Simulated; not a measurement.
## From contact to tunnelling in a linear Pb chain

Aim: how does the conductance of a linear Pb chain fall as one bond is opened?

Main program and level: unnamed code; DFT PBE, plane waves, PAW; relaxation of a chain's period, in the first sound run; inputs show where later runs differ.

## (1) Set-up

The cell holds 1 atom: 1 Pb. Its edges and angles: a = 7.500 Å, b = 7.500 Å, c = 2.716 Å, α = 90.0°, β = 90.0°, γ = 90.0°. Vacuum lies along a and b. The structure's axis is c.

Coordinates:

```cif
data_structure
_symmetry_space_group_name_H-M 'P 1'
_symmetry_Int_Tables_number 1
_cell_length_a 7.5000
_cell_length_b 7.5000
_cell_length_c 2.7156
_cell_angle_alpha 90.000
_cell_angle_beta 90.000
_cell_angle_gamma 90.000
_cell_volume 152.75
loop_
_atom_site_label
_atom_site_type_symbol
_atom_site_fract_x
_atom_site_fract_y
_atom_site_fract_z
_atom_site_occupancy
Pb1 Pb 0.50000 0.50000 0.00000 1
```

## (2) The relaxed wire

Band widths follow the bond lengths, so the chain is relaxed first. The atoms and the third cell vector are free; the box across stays fixed as vacuum. Moments are seeded so that a magnetic state can form if it lies lower. A Fermi-Dirac smearing is set since the result may be a metal. The pressure printed is a third of the stress's trace over the whole box, vacuum included; only the stress along the axis is relaxed.

File input.yaml:

```yaml
crystal:
  lattice:
    - [7.5, 0.0, 0.0]
    - [0.0, 7.5, 0.0]
    - [0.0, 0.0, 2.7156]
  atoms:
    - { symbol: Pb, position: [0.5, 0.5, 0.0], spin: 0.5 }
magnetization:
  spin_polarized: true
kpoints:
  mp_grid: { grid: [1, 1, 30] }
scf:
  occupations: { method: fermi_dirac, width: 0.05 }
hamiltonian:
  xc: pbe
relax:
  cell: { fix: [a, b, alpha, beta, gamma] }
  max_steps: 60
```

Started as:

```bash
> dft run input.yaml --threads 4 --pin off --max-ram 8192MiB --backend cpu --events-out ev --progress --plain --runs-dir out
```

Numbers of over 12 decimals in the logs are rounded to 6 here.

The program printed:

```text
Engine: dft, x86_64-unknown-linux-gnu
Pseudopotentials: kind: paw
Pseudopotential: Pb, paw, valence charge 14, recommended cutoff 420 eV (normal), Pb.paw
Functional definition: PBE
  parameter kappa = 0.804
  parameter beta = 0.066725
  exchange = pbe_x(kappa = kappa, mu = beta*pi^2/3)
  correlation = pbe_c(beta = beta)
Crystal: 1 atoms, lattice volume = 152.752 Å³
Basis set: ecut = 420 eV, 3033 PW (Γ), exchange–correlation on 108×108×40 points (8 copies of the dense FFT grid, shifted against one another)
Bands: 12, of which v1, the nominal top of the filled ones, is band 7 counted from 1 (6 counted from 0)
Symmetry: 16 space group operations
Space group: P4/mmm (ITA 123), of the structure as read, at distance tolerance 5.3e-5 Å
Magnetic group: BNS 123.339 (UNI 999), of the structure as read, at distance tolerance 5.3e-5 Å
k-points: 16 of 30
Non-local potential: Pb, projectors of the file, l = 0: 2, l = 1: 2, l = 2: 2, l = 3: 2
PAW form: soft (Blöchl's): semilocal exchange-correlation on the pseudo side does not see the compensation charge
PAW one-centre angular grid: Pb, 590 points (default); XC on 64 Gauss nodes
Initial density: superposition of atomic densities (neutral atoms: chi_scale 0, normalization atom)
Starting moments: Σ|m| = 0.5 μB on 1 of 1 site
Initial wavefunctions: pseudopotential atomic-orbital guess
Functional: x = pbe(κ = 0.804, μ = 0.219515), c = pbe(β = 0.066725)
iter 1 solved again at ethr=9.64e-4 eV; its pass at ethr=3.10e-3 eV (dr2=1.35e-1 eV) is discarded
SCF iter   1: F=—  HF=-11905.022316 eV  |F-HF|=—  |Δ(HF+E_count)|=         —  Δρ=9.67e-3 (↑9.67e-3 ↓8.80e-3)  dr2=1.36e-1  dr2_m=1.03e-1  M=0.059 μB ∫|m|=0.059 μB  β_m=0.30  ethr=9.64e-4  ⟨swp⟩=1.2  Hψ=3400  notcnv=0
preconditioner: auto → none  [insulator: Δε(μ)=0.178 eV  Ē_g=7.135 eV  σ=0.050 eV  W_gap=0.51  n_scr=12 (ndim 8)  ℏωp=5.0 eV  f_vac=0.596  D(μ)=0.93/eV (n_scr^D=4)  ε∞_Penn≈1.5]
SCF iter   2: F=—  HF=-11905.000940 eV  |F-HF|=—  |Δ(HF+E_count)|=   2.14e-2  Δρ=6.67e-3 (↑6.67e-3 ↓6.22e-3)  dr2=4.97e-2  dr2_m=5.17e-2  M=0.048 μB ∫|m|=0.048 μB  β_m=0.30  ethr=9.64e-4  ⟨swp⟩=2.2  Hψ=472  notcnv=0
SCF iter   3: F=—  HF=-11904.990063 eV  |F-HF|=—  |Δ(HF+E_count)|=   1.09e-2  Δρ=4.46e-3 (↑4.20e-3 ↓4.46e-3)  dr2=8.03e-4  dr2_m=2.60e-2  M=0.040 μB ∫|m|=0.040 μB  β_m=0.30  ethr=3.55e-4  ⟨swp⟩=3.2  Hψ=786  notcnv=0
SCF iter   4: F=—  HF=-11904.993685 eV  |F-HF|=—  |Δ(HF+E_count)|=   3.62e-3  Δρ=3.12e-3 (↑3.00e-3 ↓3.12e-3)  dr2=1.67e-4  dr2_m=1.30e-2  M=0.033 μB ∫|m|=0.033 μB  β_m=0.30  ethr=5.73e-6  ⟨swp⟩=1.6  Hψ=449  notcnv=0
SCF iter   5: F=—  HF=-11904.995574 eV  |F-HF|=—  |Δ(HF+E_count)|=   1.89e-3  Δρ=2.18e-3 (↑2.15e-3 ↓2.18e-3)  dr2=1.58e-6  dr2_m=6.56e-3  M=0.027 μB ∫|m|=0.027 μB  β_m=0.30  ethr=1.20e-6  ⟨swp⟩=2.2  Hψ=556  notcnv=0
SCF iter   6: F=—  HF=-11904.996504 eV  |F-HF|=—  |Δ(HF+E_count)|=   9.30e-4  Δρ=1.54e-3 (↑1.54e-3 ↓1.54e-3)  dr2=5.85e-8  dr2_m=3.31e-3  M=0.022 μB ∫|m|=0.023 μB  β_m=0.30  ethr=1.13e-8  ⟨swp⟩=2.6  Hψ=653  notcnv=0
SCF iter   7: F=—  HF=-11904.996996 eV  |F-HF|=—  |Δ(HF+E_count)|=   4.92e-4  Δρ=1.09e-3 (↑1.09e-3 ↓1.09e-3)  dr2=2.23e-8  dr2_m=1.67e-3  M=0.019 μB ∫|m|=0.019 μB  β_m=0.30  ethr=4.18e-10  ⟨swp⟩=3.7  Hψ=838  notcnv=0
Mixer restart at iter 7: flushing history
spin-set hold released at iteration 7 (site moments contracting): the magnetisation degrees of freedom join the quasi-Newton model from the next iteration; the mixer history was flushed
SCF iter   8: F=—  HF=-11904.997259 eV  |F-HF|=—  |Δ(HF+E_count)|=   2.63e-4  Δρ=7.78e-4 (↑7.78e-4 ↓7.78e-4)  dr2=1.18e-8  dr2_m=8.47e-4  M=0.015 μB ∫|m|=0.015 μB  β_m=0.65  ethr=1.59e-10  ⟨swp⟩=3.2  Hψ=728  notcnv=0
SCF iter   9: F=—  HF=-11904.997586 eV  |F-HF|=—  |Δ(HF+E_count)|=   3.27e-4  Δρ=4.04e-5 (↑4.04e-5 ↓4.04e-5)  dr2=2.05e-10  dr2_m=2.28e-6  M=0.005 μB ∫|m|=0.005 μB  β_m=0.82  ethr=8.45e-11  ⟨swp⟩=3.9  Hψ=916  notcnv=0
SCF iter  10: F=—  HF=-11904.997594 eV  |F-HF|=—  |Δ(HF+E_count)|=   7.80e-6  Δρ=2.15e-5 (↑2.15e-5 ↓2.15e-5)  dr2=5.45e-11  dr2_m=6.46e-7  M=0.003 μB ∫|m|=0.003 μB  β_m=0.91  ethr=1.47e-12  ⟨swp⟩=5.3  Hψ=1271  notcnv=0
SCF iter  11: F=—  HF=-11904.997598 eV  |F-HF|=—  |Δ(HF+E_count)|=   4.35e-6  Δρ=7.81e-7 (↑7.81e-7 ↓6.08e-7)  dr2=5.08e-10  dr2_m=5.77e-10  M=0.000 μB ∫|m|=0.000 μB  β_m=0.96  ethr=1.00e-12  ⟨swp⟩=5.3  Hψ=1286  notcnv=0
SCF iter  12: F=-11904.997598 eV  HF=-11904.997598 eV  |F-HF|=5.33e-10  |Δ(HF+E_count)|=   2.51e-9  Δρ=3.34e-7 (↑2.81e-7 ↓3.34e-7)  dr2=6.00e-10  dr2_m=1.10e-11  M=0.000 μB ∫|m|=0.000 μB  ethr=1.00e-12  ⟨swp⟩=3.4  Hψ=980  notcnv=0
WARN: the starting moments were not kept: the SCF closed with an absolute magnetisation of 7.9e-6 μB, where they sum to 0.5 μB in size (1 site). That is at most 0.1 of that sum. Measured as dr2_m measures the in/out step, that magnetisation stands 3.7e-12 eV from none, at or under the dr2_threshold of 1.0e-7 eV: it is no larger than a step whose dr2_m would equal this threshold. The system may hold no moment; this SC [...]
SCF 1 converged in 12 iterations: F = -11904.997598 eV  dr2 = 6.00e-10
  greatest PAW one-centre occupation: 0.979 electrons in one spin orbital (limit 2), on the Pb atom at site 0 (counted from 0), in its partial waves of l = 2
relax step   1: F+E_penalty+E_count = -11904.99759809 eV  Δ(F+E_penalty+E_count) = +0.000e0 eV  max|allowed force component| = 0.000e0 eV/Å  Δτ_max = 0.0000 Å  P = +1.337 GPa  Ω = 152.752 Å³  fix = [a, b, alpha, beta, gamma]  reactions: a +0.290, b +0.290 GPa  (12 SCF iters, dr2 threshold 1.00e-7 eV, accepted)
Crystal: 1 atoms, lattice volume = 160.199 Å³
Basis set: ecut = 420 eV, 3145 PW (Γ), exchange–correlation on 108×108×40 points (8 copies of the dense FFT grid, shifted against one another)
Initial density: handed on by an earlier stage of this run
Starting moments: Σ|m| = 0.5 μB on 1 of 1 site; this step starts from the density that it was given
Initial wavefunctions: those handed on with the density
iter 1 solved again at ethr=1.75e-5 eV; its pass at ethr=3.10e-3 eV (dr2=2.45e-3 eV) is discarded
SCF iter   1: F=—  HF=-11905.079592 eV  |F-HF|=—  |Δ(HF+E_count)|=         —  Δρ=6.10e-4 (↑6.10e-4 ↓5.77e-4)  dr2=2.60e-3  dr2_m=1.39e-4  M=-0.008 μB ∫|m|=0.008 μB  β_m=0.30  ethr=1.75e-5  ⟨swp⟩=1.8  Hψ=3478  notcnv=0
preconditioner: auto → none  [insulator: Δε(μ)=0.215 eV  Ē_g=17.741 eV  σ=0.050 eV  W_gap=0.67  n_scr=12 (ndim 8)  ℏωp=11.0 eV  f_vac=0.623  D(μ)=1.34/eV (n_scr^D=8)  ε∞_Penn≈1.4]
[...]
iter 5 did not close the SCF: its close was put off for a magnetic moment that had not settled (scf_convergence_deferred on its scf_iter line)
SCF iter   5: F=-11905.084600 eV  HF=-11905.084600 eV  |F-HF|=4.91e-8  |Δ(HF+E_count)|=   1.58e-7  Δρ=4.30e-6 (↑3.71e-6 ↓4.30e-6)  dr2=9.86e-8  dr2_m=7.11e-9  M=-0.000 μB ∫|m|=0.000 μB  β_m=0.79  ethr=7.14e-10  ⟨swp⟩=4.4  Hψ=1211  notcnv=0
iter 6 did not close the SCF: its close was put off for a magnetic moment that had not settled (scf_convergence_deferred on its scf_iter line)
SCF iter   6: F=-11905.084600 eV  HF=-11905.084600 eV  |F-HF|=4.17e-9  |Δ(HF+E_count)|=   1.90e-9  Δρ=1.64e-6 (↑1.17e-6 ↓1.64e-6)  dr2=4.90e-9  dr2_m=2.41e-9  M=-0.000 μB ∫|m|=0.000 μB  β_m=0.89  ethr=7.04e-10  ⟨swp⟩=2.1  Hψ=1294  notcnv=0
iter 7 did not close the SCF: its close was put off for a magnetic moment that had not settled (scf_convergence_deferred on its scf_iter line)
SCF iter   7: F=-11905.084600 eV  HF=-11905.084600 eV  |F-HF|=7.89e-10  |Δ(HF+E_count)|=   1.09e-8  Δρ=5.19e-7 (↑5.19e-7 ↓5.10e-7)  dr2=1.34e-10  dr2_m=3.64e-10  M=-0.000 μB ∫|m|=0.000 μB  β_m=0.95  ethr=3.50e-11  ⟨swp⟩=1.8  Hψ=1140  notcnv=0
SCF iter   8: F=-11905.084600 eV  HF=-11905.084600 eV  |F-HF|=1.46e-11  |Δ(HF+E_count)|=   1.84e-9  Δρ=7.23e-8 (↑6.07e-8 ↓7.23e-8)  dr2=2.39e-12  dr2_m=6.07e-12  M=-0.000 μB ∫|m|=0.000 μB  ethr=1.00e-12  ⟨swp⟩=1.0  Hψ=1170  notcnv=0
the starting moments were not kept: the SCF closed with an absolute magnetisation of 9.3e-6 μB, where they sum to 0.5 μB in size (1 site). That is at most 0.1 of that sum. Measured as dr2_m measures the in/out step, that magnetisation stands 8.4e-12 eV from none, at or under the dr2_threshold of 1.0e-7 eV: it is no larger than a step whose dr2_m would equal this threshold.
SCF 3 converged in 8 iterations: F = -11905.084600 eV  dr2 = 2.39e-12
relax step   3: F+E_penalty+E_count = -11905.08460008 eV  Δ(F+E_penalty+E_count) = -5.375e-3 eV  max|allowed force component| = 0.000e0 eV/Å  Δτ_max = 0.0000 Å  P = +0.311 GPa  Ω = 161.922 Å³  energy of the carried Pulay correction = -2.682e-4 eV  fix = [a, b, alpha, beta, gamma]  reactions: a +0.283, b +0.283 GPa  (8 SCF iters, dr2 threshold 1.00e-7 eV, accepted)
[...]
relax step   4: F+E_penalty+E_count = -11905.08720929 eV  Δ(F+E_penalty+E_count) = -2.609e-3 eV  max|allowed force component| = 0.000e0 eV/Å  Δτ_max = 0.0000 Å  P = +0.186 GPa  Ω = 164.197 Å³  energy of the carried Pulay correction = -3.313e-4 eV  fix = [a, b, alpha, beta, gamma]  reactions: a +0.277, b +0.277 GPa  (8 SCF iters, dr2 threshold 1.00e-7 eV, accepted)
Initial wavefunctions: pseudopotential atomic-orbital guess (no wavefunctions were taken with the density)
iter 1 solved again at ethr=4.55e-7 eV; its pass at ethr=3.10e-3 eV (dr2=6.36e-5 eV) is discarded
SCF iter   1: F=—  HF=-11905.087484 eV  |F-HF|=—  |Δ(HF+E_count)|=         —  Δρ=2.06e-5 (↑2.06e-5 ↓2.06e-5)  dr2=5.03e-7  dr2_m=1.78e-12  M=-0.000 μB ∫|m|=0.000 μB  β_m=0.30  ethr=4.55e-7  ⟨swp⟩=3.1  Hψ=3816  notcnv=0
preconditioner: auto → none  [insulator: Δε(μ)=0.245 eV  Ē_g=17.510 eV  σ=0.050 eV  W_gap=0.78  n_scr=12 (ndim 8)  ℏωp=10.8 eV  f_vac=0.620  D(μ)=1.39/eV (n_scr^D=8)  ε∞_Penn≈1.4]
SCF iter   2: F=—  HF=-11905.087483 eV  |F-HF|=—  |Δ(HF+E_count)|=   1.50e-6  Δρ=1.38e-5 (↑1.38e-5 ↓1.38e-5)  dr2=1.95e-7  dr2_m=1.23e-12  M=-0.000 μB ∫|m|=0.000 μB  β_m=0.53  ethr=3.59e-9  ⟨swp⟩=2.6  Hψ=627  notcnv=0
SCF iter   3: F=—  HF=-11905.087487 eV  |F-HF|=—  |Δ(HF+E_count)|=   4.42e-6  Δρ=2.44e-6 (↑2.44e-6 ↓2.44e-6)  dr2=5.75e-9  dr2_m=3.24e-13  M=-0.000 μB ∫|m|=0.000 μB  β_m=0.57  ethr=1.40e-9  ⟨swp⟩=3.0  Hψ=622  notcnv=0
SCF iter   4: F=—  HF=-11905.087488 eV  |F-HF|=—  |Δ(HF+E_count)|=   8.77e-7  Δρ=2.98e-7 (↑2.93e-7 ↓2.98e-7)  dr2=1.69e-10  dr2_m=1.17e-13  M=-0.000 μB ∫|m|=0.000 μB  β_m=0.63  ethr=4.11e-11  ⟨swp⟩=3.0  Hψ=674  notcnv=0
SCF iter   5: F=—  HF=-11905.087495 eV  |F-HF|=—  |Δ(HF+E_count)|=   7.25e-6  Δρ=6.23e-8 (↑6.09e-8 ↓6.23e-8)  dr2=1.75e-11  dr2_m=4.46e-14  M=-0.000 μB ∫|m|=0.000 μB  β_m=0.66  ethr=1.21e-12  ⟨swp⟩=3.8  Hψ=740  notcnv=0
SCF iter   6: F=-11905.087495 eV  HF=-11905.087495 eV  |F-HF|=5.28e-11  |Δ(HF+E_count)|=  5.26e-10  Δρ=1.71e-8 (↑1.66e-8 ↓1.71e-8)  dr2=1.53e-12  dr2_m=1.85e-14  M=-0.000 μB ∫|m|=0.000 μB  ethr=1.00e-12  ⟨swp⟩=5.3  Hψ=1299  notcnv=0
the starting moments were not kept: the SCF closed with an absolute magnetisation of 5.7e-7 μB, where they sum to 0.5 μB in size (1 site). That is at most 0.1 of that sum. Measured as dr2_m measures the in/out step, that magnetisation stands 1.9e-14 eV from none, at or under the dr2_threshold of 1.0e-11 eV: it is no larger than a step whose dr2_m would equal this threshold.
SCF 5 converged in 6 iterations: F = -11905.087495 eV  dr2 = 1.53e-12
relax step   5: F+E_penalty+E_count = -11905.08749513 eV  Δ(F+E_penalty+E_count) = -2.858e-4 eV  max|allowed force component| = 0.000e0 eV/Å  Δτ_max = 0.0000 Å  P = +0.186 GPa  Ω = 164.197 Å³  fix = [a, b, alpha, beta, gamma]  reactions: a +0.277, b +0.277 GPa  stress off target by 2.90e-3 GPa on what of the cell is left free  SCF on the basis re-selected at this cell (its energy is not comparable with the rows above)  (6 SCF iters)
basis re-selected at this cell: Δ(F+E_penalty+E_count) = -2.858e-4 eV, ΔP = +0.000 GPa vs the last step (what re-selecting the basis moved, of the pressure what is left beyond the Pulay correction that the steps carried, after the strain that the cell walked since its last selection, with what the two solves' SCF thresholds leave and, on support functions, any second-order correction that the steps lacked; it is no measure of the basis error at this ecutwfc). This SCF's stress stands 2.90e-3 GPa from its target on what of the cell is left free (relax.cell.stress_tol is 5.00e-2 GPa) and its largest allowed force component is 0.00e0 eV/Å (relax.f_tol is 1.00e-2 eV/Å): [rest of the remark cut]
SCF converged after 6 iterations
Magnetization: -0.0000 μB (7.0000 up, 7.0000 down)
Absolute magnetization: 0.0000 μB (∫|ρ↑−ρ↓|, with the PAW one-centre terms)
Spin contamination: 0.0000 ħ² per cell (⟨S²⟩ above its minimum at these occupations)
Per-site moments (μB) at R_I (Å): [(-1.6750658160793697e-7, 1.204115)]
Free energy (F): -11905.087495 eV
Harris-Foulkes:  -11905.087495 eV  (|F-HF|=5.28e-11)
Internal energy: -11905.075672 eV  (E = F + TS)
E sigma→0 (E₀):  -11905.081584 eV
Entropy (-TS):   -0.011823 eV (-11.823 meV/atom)
Fermi energy:    -1.293028 eV
--- Per-component energies (eV) ---
  E_band       = -203.963844
  E_kinetic    = 288.437205
  E_local      = -2525.919894  (includes V_loc(G=0)·N_el)
  E_nonlocal   = 349.482322
  E_hartree    = 1074.962930
  E_xc         = -219.146753
  E_vxc        = -130.238161  (∫ρ·V_xc dr)
  E_paw        = -10406.067035  (= ΣΔE_a)
  E_vpaw       = -335.651219  (= ΣTr[D̂ρ^β])
  E_aug_tail   = 0.000048  (compensation charges beyond the density's cutoff)
  E_ewald      = -466.824495
  E_smearing   = -0.011823  (= −TS)
  E_closure    = -0.000000  (closes the sum)
  Σ components = -11905.087495   (vs F -11905.087495, Δ=0.00e0)
--- Forces (eV/Å), atoms counted from 1 ---
  atom   1  Pb    -0.00000000    -0.00000000     0.00000000
  max |Σ_I F_I| component: 6.31e-30 eV/Å
--- Stress (GPa, compression-positive) ---
        0.277297       0.000000       0.000000
        0.000000       0.277297      -0.000000
        0.000000      -0.000000       0.002904
  P = ⅓ Tr σ = 0.1858 GPa (1.858 kbar)
--- Relaxed structure (4 steps of the walk, 4 accepted, 1 SCFs on fresh bases) ---
  F+E_penalty+E_count = -11905.08749513 eV   max|allowed force component| = 0.000e0 eV/Å   (the final SCF, on the basis selected at the relaxed cell)
  cell:  # Å, volume = 164.1975 Å³
    - [7.5, 0, 0]
    - [0, 7.5, 0]
    - [0, 0, 2.919066]
  atoms:
    - { symbol: Pb, position: [0.5, 0.5, 0.0] }
```

The job ended after 5.2 s (4 threads of Intel Xeon Platinum 8375C at 2.90GHz (Ice Lake), shared host; peak memory 0.49 GiB; 18 s of CPU time).

Step by step:

```csv
step,energy less that of the first step (eV),largest force component (eV/Å),pressure (GPa),volume (Å³)
1,0.0000,0.0000,1.34,152.75
2,-0.0816,0.0000,0.41,160.20
3,-0.0870,0.0000,0.31,161.92
4,-0.0896,0.0000,0.19,164.20
5*,-0.0899,0.0000,0.19,164.20
```

Relaxation steps marked * repeat the geometry before them on a plane-wave basis chosen anew for their cell, so energy and pressure can jump there.

```csv
cell as run,before,after,change
c (Å),2.716,2.919,+7.5 %
```

The relaxed structure:

```
Pb
1.0
     7.50000    0.00000    0.00000
     0.00000    7.50000    0.00000
     0.00000    0.00000    2.91907
Pb
1
Direct
  0.50000 0.50000 0.00000
```

This step gave:

```yaml
energy_at_zero_smearing: -11905.0816 eV
cell_length_along_the_wire: 2.919 Å
```

The cell's length comes to 2.919 Å with no moment.

(Continued in part 2 of 4.)

[Logs are printed without paths, hosts, clocks, repeated set-up lines and the standing remarks that a program may print on its own settings, such as how far it seeks lower states.]

[Hosts, paths, dates, database ids (printed as entryN), source tags and the programs' standing remarks are cut or masked in the printed files.]
